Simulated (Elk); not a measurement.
# CmIr2 with and without a Hubbard term

Wanted: spin and orbital moments of CmIr2 under several sizes and forms of the Hubbard term.

Calculated with Elk 11.2.3 (patched build); PBE; all-electron APW+lo, Dirac cores, scalar-relativistic bands with second-variational spin-orbit coupling.

### Step 1. The structure

It takes space group Fd-3m (No. 227, cubic). Conventional cell: a = 7.561 Å, b = 7.561 Å, c = 7.561 Å, α = 90.00°, β = 90.00°, γ = 90.00°. Cm has 12 Ir at 3.13 Å and 4 Cm at 3.27 Å nearest. Ir has 6 Ir at 2.67 Å and 6 Cm at 3.13 Å nearest. Farther neighbours are not listed.

The settings of this session are not all sound (see the inputs), so it shows what such settings give, not the properties of the crystal.

### Step 2. No U

The run without a Hubbard term is the reference.

Moments are seeded by fields in the spheres (the last three columns under atoms), set against the wanted direction and reduced each loop.

elk.in reads:

```
tasks
  0
  15

xctype
  20

rgkmax
  7.0

nempty
  14

swidth
  0.001

reducebf
  0.7

epsengy
  1e-05

maxscl
  150

lmaxi
  3

spinorb
  .true.

cmagz
  .true.

spinpol
  .true.

sppath
  './'

avec
  0.00000000000 7.14410961415 7.14410961415
  7.14410961415 0.00000000000 7.14410961415
  7.14410961415 7.14410961415 0.00000000000

atoms
  2
  'Cm.in'
  2
  0.0000000000 0.0000000000 0.0000000000   0.000000 0.000000 -0.750000
  0.2500000000 0.2500000000 0.2500000000   0.000000 0.000000 -0.750000
  'Ir.in'
  4
  0.6250000000 0.6250000000 0.6250000000   0.000000 0.000000 0.000000
  0.1250000000 0.6250000000 0.6250000000   0.000000 0.000000 0.000000
  0.6250000000 0.6250000000 0.1250000000   0.000000 0.000000 0.000000
  0.6250000000 0.1250000000 0.6250000000   0.000000 0.000000 0.000000

ngridk
  4 4 4
```

Launch:

```
OMP_NUM_THREADS=16 elk
```

Numbers of over 12 decimals in the logs are rounded to 6 here.

Log:

```text
Warning(gndstate): core states of species 2 leak from the muffin-tin :   0.1120088434E-02
Warning(chksvso): spin-orbit splittings by the second variation are low [figures from our tests cut]: local-orbitals by j (lorbdm 7 and 8, zora) mend levels alone

--- INFO.OUT ---
┌─────────────────────────┐
│ Elk code version 11.2.3 │
└─────────────────────────┘

All units are atomic (Hartree, Bohr, etc.)

┌─────────────────────────────────────────────────┐
│ Ground-state run starting from atomic densities │
└─────────────────────────────────────────────────┘

Lattice vectors :
   0.000000000       7.144109614       7.144109614
   7.144109614       0.000000000       7.144109614
   7.144109614       7.144109614       0.000000000

Species : 1 (Cm)
 parameters loaded from : Cm.in
 name : curium
 nuclear charge    :   -96.00000000
 electronic charge :    96.00000000
 atomic mass :    450253.4561
 muffin-tin radius :    3.000000000
 number of radial points in muffin-tin :   1593
 inner part over the whole radius :   0.9921970442E-02
 number on inner part of muffin-tin    :   1148
 approximate nuclear radius :   0.1109296213E-03
 number of mesh points to nuclear radius :    609
 atomic positions (lattice), magnetic fields (Cartesian) :
  1 :   0.37500000  0.37500000  0.37500000    0.00000000  0.00000000 -0.75000000
  2 :  -0.37500000 -0.37500000 -0.37500000    0.00000000  0.00000000 -0.75000000

Species : 2 (Ir)
 parameters loaded from : Ir.in
 name : iridium
 nuclear charge    :   -77.00000000
 electronic charge :    77.00000000
 atomic mass :    350390.1562
 muffin-tin radius :    2.500824177
 number of radial points in muffin-tin :   1393
 inner part over the whole radius :   0.9934736914E-02
 number on inner part of muffin-tin    :    997
 approximate nuclear radius :   0.1024342351E-03
 number of mesh points to nuclear radius :    525
 atomic positions (lattice), magnetic fields (Cartesian) :
  1 :   0.00000000  0.00000000  0.00000000    0.00000000  0.00000000  0.00000000
  2 :   0.50000000  0.00000000  0.00000000    0.00000000  0.00000000  0.00000000
  3 :   0.00000000  0.00000000  0.50000000    0.00000000  0.00000000  0.00000000
  4 :   0.00000000  0.50000000  0.00000000    0.00000000  0.00000000  0.00000000

Total number of atoms per unit cell :    6
Total muffin-tin volume :    488.2530670
 ratio of muffin-tin to unit cell volume :   0.6695309475

Spin treatment :
 spin-polarised
 spin-orbit coupling
 global magnetic field (Cartesian) :    0.000000000       0.000000000       0.000000000
 collinear magnetisation in z-direction

Number of Bravais lattice symmetries :   48
Number of crystal symmetries         :    8
Crystal has inversion symmetry
Real symmetric eigensolver will be used

k-point grid :      4     4     4
k-point offset :    0.000000000       0.000000000       0.000000000
k-point set is reduced with full crystal symmetry group
Total number of k-points :       14

Muffin-tin radius times maximum |G+k| :    7.000000000
 using average radius
Maximum |G+k| for APW functions       :    2.624459245
Maximum (1/2)|G+k|²                   :    3.443893165
Maximum |G| for potential and density :    12.00000000
Constant for pseudocharge density :    9
 order of it for each species :   16  16
 order of it for pair densities of each species (exact exchange by exxq0 0: 16) :   12   8
Radial integration step length :    1

G-vector grid sizes :     40    40    40
Number of G-vectors :    21331

Maximum angular momentum used for
 APW functions            :    8
 outer part of muffin-tin :    6
 inner part of muffin-tin :    3

Number of empty states         :     84
Total number of valence states :    322
Total number of core states    :    348

Third-order local-orbitals added for an l without core states : T
Total number of local-orbitals :    206

Exchange-correlation functional :     20     0     0
 Perdew-Burke-Ernzerhof, Phys. Rev. Lett. 77, 3865 (1996)
 gradient requirement :    1
 generalised gradient approximation (GGA)

Smearing type :    3
 Fermi-Dirac
Smearing width :   0.1000000000E-02
Effective electronic temperature (K) :    315.7750248

Mixing type :    3
 Broyden mixing, J. Phys. A: Math. Gen. 17, L317 (1984)

Kohn-Sham potential initialised from atomic data

┌──────────────────────────────┐
│ Self-consistent loop started │
└──────────────────────────────┘

┌─────────────────┐
│ Loop number : 1 │
└─────────────────┘

Energies :
 Fermi                       :     0.247334
 sum of occupied eigenvalues :     -83612.155717112
 electron kinetic            :      160382.54437709
 core electron kinetic       :      156954.54191116
 Coulomb                     :     -292117.01088385
 Coulomb potential           :     -240804.98829957
 nuclear-nuclear             :     -12181.124704563
 electron-nuclear            :     -319364.10156802
 Hartree                     :      39428.215388732
 Madelung                    :     -171714.51673406
 xc potential                :     -3188.9277717134
 xc effective B-field        :    -0.822391
 external B-field            :      0.000000
 exchange                    :     -2402.2495988269
 correlation                 :     -31.121382795454
 electron entropic           :    -0.47858452498848E-03
 total energy                :     -134167.83796696
 (external B-field energy excluded from total)

Density of states at Fermi energy :    142.3077319
 (states/Hartree/unit cell)

Estimated indirect band gap :   0.7668675471E-03
 from k-point 3 to k-point 10
Estimated direct band gap   :   0.2622528256E-02
 at k-point 3

Charges :
 core                        :    348.0000000
 valence                     :    152.0000000
 interstitial                :    9.285662305
 muffin-tins (core leakage)
  species : 1 (Cm)
   atom 1                    :    94.19141357     (  0.3880600875E-04)
   atom 2                    :    94.19141357     (  0.3880600875E-04)
  species : 2 (Ir)
   atom 1                    :    75.58287764     (  0.1203341822E-02)
   atom 2                    :    75.58287764     (  0.1203341822E-02)
   atom 3                    :    75.58287764     (  0.1203341822E-02)
   atom 4                    :    75.58287764     (  0.1203341822E-02)
 total in muffin-tins        :    490.7143377
 total calculated charge     :    499.9897494
 total charge                :    500.0000000
 error                       :   0.1025061189E-01

Moments :
 interstitial                :   0.3082954233
 muffin-tins
  species : 1 (Cm)
   atom 1                    :    6.301920617
   atom 2                    :    6.301920617
  species : 2 (Ir)
   atom 1                    :  -0.4538549224E-01
   atom 2                    :  -0.4538549224E-01
   atom 3                    :  -0.4538549224E-01
   atom 4                    :  -0.4538549224E-01
 total in muffin-tins        :    12.42229927
 total moment                :    12.73059469

[... earlier loops left out ...]

┌──────────────────┐
│ Loop number : 27 │
└──────────────────┘

Energies :
 Fermi                       :     0.425695
 sum of occupied eigenvalues :     -83543.359447294
 electron kinetic            :      160414.37974480
 core electron kinetic       :      156959.13815900
 Coulomb                     :     -292145.34017344
 Coulomb potential           :     -240770.84858444
 nuclear-nuclear             :     -12181.124704563
 electron-nuclear            :     -319455.98954357
 Hartree                     :      39491.774074688
 Madelung                    :     -171759.91588123
 xc potential                :     -3186.0222164519
 xc effective B-field        :    -0.868379
 external B-field            :      0.000000
 exchange                    :     -2403.7800755207
 correlation                 :     -31.125549674985
 electron entropic           :    -0.51586866719253E-03
 total energy                :     -134165.86656971
 (external B-field energy excluded from total)

Density of states at Fermi energy :    160.6919131
 (states/Hartree/unit cell)

Estimated indirect band gap :   0.1330219993E-02
 from k-point 10 to k-point 3
Estimated direct band gap   :   0.2259743733E-02
 at k-point 3

Charges :
 core                        :    348.0000000
 valence                     :    152.0000000
 interstitial                :    8.802394296
 muffin-tins (core leakage)
  species : 1 (Cm)
   atom 1                    :    94.56167722     (  0.3635004387E-04)
   atom 2                    :    94.56167722     (  0.3635004387E-04)
  species : 2 (Ir)
   atom 1                    :    75.51856282     (  0.1120088434E-02)
   atom 2                    :    75.51856282     (  0.1120088434E-02)
   atom 3                    :    75.51856282     (  0.1120088434E-02)
   atom 4                    :    75.51856282     (  0.1120088434E-02)
 total in muffin-tins        :    491.1976057
 total calculated charge     :    499.9901652
 total charge                :    500.0000000
 error                       :   0.9834781180E-02

Moments :
 interstitial                :   0.2754012457
 muffin-tins
  species : 1 (Cm)
   atom 1                    :    6.478564797
   atom 2                    :    6.478564797
  species : 2 (Ir)
   atom 1                    :  -0.5183250637E-01
   atom 2                    :  -0.5183250637E-01
   atom 3                    :  -0.5183250637E-01
   atom 4                    :  -0.5183250637E-01
 total in muffin-tins        :    12.74979957
 total moment                :    13.02520081

┌──────────────────────────────┐
│ Self-consistent loop stopped │
└──────────────────────────────┘

Warning : core states of species 2 leak from the muffin-tin :   0.1120088434E-02

Wrote STATE.OUT
```

Wall time 11 min (16 threads of Arm Neoverse N1, shared host); peak memory 5.9 GiB; 3.5 h of CPU time.

Spin moment in the muffin-tin sphere by atom:

| atom | spin moment in the muffin-tin sphere (μB) |
| --- | --- |
| Cm1 | 6.48 |
| Cm2 | 6.48 |
| Ir3 | -0.05 |
| Ir4 | -0.05 |
| Ir5 | -0.05 |
| Ir6 | -0.05 |

Read from the output:

```
density of states at the Fermi level : 5.905 states/eV/cell
moment between the spheres           : 0.2754 μB
magnetization                        : 13.03 μB
final state                          : ferromagnetic
```

After 27 cycles the largest moment stands at 6.48 μB.

Orbital moment <L> in the sphere by atom:

| atom | x (μB) | y (μB) | z (μB) | size |
| --- | --- | --- | --- | --- |
| Cm1 | 0.000 | 0.000 | 0.223 | 0.223 |
| Cm2 | 0.000 | 0.000 | 0.223 | 0.223 |
| Ir3 | -0.001 | -0.001 | -0.013 | 0.013 |
| Ir4 | 0.001 | -0.001 | -0.013 | 0.013 |
| Ir5 | 0.001 | 0.001 | -0.013 | 0.013 |
| Ir6 | -0.001 | 0.001 | -0.013 | 0.013 |

### Step 3. U = 4.00 eV, J = 0.50 eV on Cm f (fully localised)

Fully localised double counting pushes orbitals towards full or empty, which suits localised shells.

elk.in: that of step 2 with these lines changed.

```diff
@@ -37,2 +37,5 @@
 
+tmwrite
+  .true.
+
 sppath
@@ -60 +63,5 @@
   4 4 4
+
+dft+u
+  1 1
+  1 3 0.146997 0.018375
```

Launch:

```
OMP_NUM_THREADS=16 elk
```

Log:

```text
Warning(gndstate): core states of species 2 leak from the muffin-tin :   0.1121908734E-02
Warning(gndstate): forces or DFT+U at lmaxo under 8 : 6
  [figures from our tests cut]: type lmaxo 8 and lmaxapw 10
Warning(chksvso): spin-orbit splittings by the second variation are low [figures from our tests cut]: local-orbitals by j (lorbdm 7 and 8, zora) mend levels alone

--- INFO.OUT ---
┌─────────────────────────┐
│ Elk code version 11.2.3 │
└─────────────────────────┘

All units are atomic (Hartree, Bohr, etc.)

┌─────────────────────────────────────────────────┐
│ Ground-state run starting from atomic densities │
└─────────────────────────────────────────────────┘

Lattice vectors :
   0.000000000       7.144109614       7.144109614
   7.144109614       0.000000000       7.144109614
   7.144109614       7.144109614       0.000000000

Species : 1 (Cm)
 muffin-tin radius :    3.000000000
 atomic positions (lattice), magnetic fields (Cartesian) :
  1 :   0.37500000  0.37500000  0.37500000    0.00000000  0.00000000 -0.75000000
  2 :  -0.37500000 -0.37500000 -0.37500000    0.00000000  0.00000000 -0.75000000

Species : 2 (Ir)
 muffin-tin radius :    2.500824177
 atomic positions (lattice), magnetic fields (Cartesian) :
  1 :   0.00000000  0.00000000  0.00000000    0.00000000  0.00000000  0.00000000
  2 :   0.50000000  0.00000000  0.00000000    0.00000000  0.00000000  0.00000000
  3 :   0.00000000  0.00000000  0.50000000    0.00000000  0.00000000  0.00000000
  4 :   0.00000000  0.50000000  0.00000000    0.00000000  0.00000000  0.00000000

Total number of atoms per unit cell :    6
Total muffin-tin volume :    488.2530670
 ratio of muffin-tin to unit cell volume :   0.6695309475

Spin treatment :
 spin-polarised
 spin-orbit coupling
 global magnetic field (Cartesian) :    0.000000000       0.000000000       0.000000000
 collinear magnetisation in z-direction

Number of Bravais lattice symmetries :   48
Number of crystal symmetries         :    8
Crystal has inversion symmetry
Real symmetric eigensolver will be used

k-point grid :      4     4     4
k-point offset :    0.000000000       0.000000000       0.000000000
k-point set is reduced with full crystal symmetry group
Total number of k-points :       14

Muffin-tin radius times maximum |G+k| :    7.000000000
 using average radius
Maximum |G+k| for APW functions       :    2.624459245
Maximum (1/2)|G+k|²                   :    3.443893165
Maximum |G| for potential and density :    12.00000000
Constant for pseudocharge density :    9
 order of it for each species :   16  16
 order of it for pair densities of each species (exact exchange by exxq0 0: 16) :   12   8
Radial integration step length :    1

G-vector grid sizes :     40    40    40
Number of G-vectors :    21331

Maximum angular momentum used for
 APW functions            :    8
 outer part of muffin-tin :    6

[...]
Exchange-correlation functional :     20     0     0
 Perdew-Burke-Ernzerhof, Phys. Rev. Lett. 77, 3865 (1996)
 gradient requirement :    1
 generalised gradient approximation (GGA)

DFT+U calculation
 fully localised limit (FLL)
 see Phys. Rev. B 52, R5467 (1995)
 species : 1 (Cm), l = 3, U =   0.14699700, J =   0.01837500

Smearing type :    3
 Fermi-Dirac
Smearing width :   0.1000000000E-02
Effective electronic temperature (K) :    315.7750248

Mixing type :    3
 Broyden mixing, J. Phys. A: Math. Gen. 17, L317 (1984)

Kohn-Sham potential initialised from atomic data

┌──────────────────────────────┐
│ Self-consistent loop started │
└──────────────────────────────┘

[... earlier loops left out ...]

┌──────────────────┐
│ Loop number : 33 │
└──────────────────┘

Energies :
 Fermi                       :     0.428521
 sum of occupied eigenvalues :     -83544.088008414
 electron kinetic            :      160413.68361700
 core electron kinetic       :      156958.98587392
 Coulomb                     :     -292145.54325697
 Coulomb potential           :     -240770.90211060
 nuclear-nuclear             :     -12181.124704563
 electron-nuclear            :     -319456.14421061
 Hartree                     :      39491.725658197
 Madelung                    :     -171760.09220167
 xc potential                :     -3186.0345657129
 xc effective B-field        :    -0.834944
 external B-field            :      0.000000
 exchange                    :     -2403.7621440697
 correlation                 :     -31.127802603225
 DFT+U                       :     0.905414
 electron entropic           :    -0.47845234255147E-03
 total energy                :     -134165.84465095
 (external B-field energy excluded from total)

Density of states at Fermi energy :    150.4801174
 (states/Hartree/unit cell)

Estimated indirect band gap :   0.1952323895E-04
 from k-point 1 to k-point 2
Estimated direct band gap   :   0.1637158358E-02
 at k-point 2

Charges :
 core                        :    348.0000000
 valence                     :    152.0000000
 interstitial                :    8.821159989
 muffin-tins (core leakage)
  species : 1 (Cm)
   atom 1                    :    94.53298754     (  0.3615531128E-04)
   atom 2                    :    94.53298754     (  0.3615531128E-04)
  species : 2 (Ir)
   atom 1                    :    75.52821623     (  0.1121908734E-02)
   atom 2                    :    75.52821623     (  0.1121908734E-02)
   atom 3                    :    75.52821623     (  0.1121908734E-02)
   atom 4                    :    75.52821623     (  0.1121908734E-02)
 total in muffin-tins        :    491.1788400
 total calculated charge     :    499.9901882
 total charge                :    500.0000000
 error                       :   0.9811788840E-02

Moments :
 interstitial                :   0.2725368235
 muffin-tins
  species : 1 (Cm)
   atom 1                    :    6.345461175
   atom 2                    :    6.345461175
  species : 2 (Ir)
   atom 1                    :  -0.1161056918
   atom 2                    :  -0.1161056918
   atom 3                    :  -0.1161056918
   atom 4                    :  -0.1161056918
 total in muffin-tins        :    12.22649958
 total moment                :    12.49903641

┌──────────────────────────────┐
│ Self-consistent loop stopped │
└──────────────────────────────┘

Warning : core states of species 2 leak from the muffin-tin :   0.1121908734E-02

Warning : forces or DFT+U at lmaxo under 8 : 6

Wrote STATE.OUT
```

The job ended after 16 min (16 threads; peak memory 5.8 GiB; 4.8 h of CPU time).

Spin moment in the muffin-tin sphere by atom:

| atom | spin moment in the muffin-tin sphere (μB) |
| --- | --- |
| Cm1 | 6.35 |
| Cm2 | 6.35 |
| Ir3 | -0.12 |
| Ir4 | -0.12 |
| Ir5 | -0.12 |
| Ir6 | -0.12 |

Numbers from this step:

| Quantity | Value |
| --- | --- |
| density of states at the Fermi level | 5.530 states/eV/cell |
| moment between the spheres | 0.2725 μB |
| magnetization | 12.50 μB |
| final state | ferromagnetic |

The largest spin moment is -0.13 μB from that of the first run.

Orbital moment <L> in the sphere by atom:

| atom | x (μB) | y (μB) | z (μB) | size |
| --- | --- | --- | --- | --- |
| Cm1 | 0.000 | 0.000 | 0.310 | 0.310 |
| Cm2 | 0.000 | 0.000 | 0.310 | 0.310 |
| Ir3 | -0.006 | -0.006 | -0.029 | 0.030 |
| Ir4 | 0.006 | -0.006 | -0.029 | 0.030 |
| Ir5 | 0.006 | 0.006 | -0.029 | 0.030 |
| Ir6 | -0.006 | 0.006 | -0.029 | 0.030 |

FDU.OUT:

```text

   1   3 : species, l
  0.1469970000     : F^(0)
  0.2190218280     : F^(2)
  0.1463390288     : F^(4)
  0.1082670863     : F^(6)
  0.1469970000     : U
  0.1837500000E-01 : J
```

In eV, for the first corrected species: U = 4.00, J = 0.50.

Tensor moments of the density matrix of the first corrected atom (TENSMOM.OUT, the program's normalisation), largest first:

| k | p | r | magnitude | energy (Ha) |
| --- | --- | --- | --- | --- |
| 0 | 0 | 0 | 7.057 | -0.00186 |
| 0 | 1 | 1 | 6.095 | -0.171 |
| 1 | 1 | 0 | 2.445 | -0.0376 |
| 1 | 1 | 2 | 1.479 | -0.0138 |
| 2 | 1 | 3 | 0.4820 | -0.00135 |
| 2 | 1 | 1 | 0.2046 | -2.4e-4 |
| 1 | 0 | 1 | 0.1667 | -1.7e-4 |
| 3 | 1 | 4 | 0.1357 | -8.5e-5 |
| 2 | 0 | 2 | 0.09361 | 2.6e-7 |
| 3 | 0 | 3 | 0.03555 | -5.8e-6 |

Here k is the rank of the orbital part, p = 1 marks spin, 000 is the shell's charge, 011 its spin, 101 its orbital moment and 110 the spin–orbit term.

(Continued in part 2 of 2.)

[Logs and program files are shortened in this print: banners, set-up blocks, solver, clock and traceback lines can be left out without a mark of their own.]

[Logs are printed without paths, hosts, clocks, repeated set-up lines and the standing remarks that a program may print on its own settings, such as how far it seeks lower states.]

[Hosts, paths, dates, database ids (printed as entryN), source tags and the programs' standing remarks are cut or masked in the printed files.]

[Where a cell is said to come from a database of computed structures, the database is the Materials Project.]
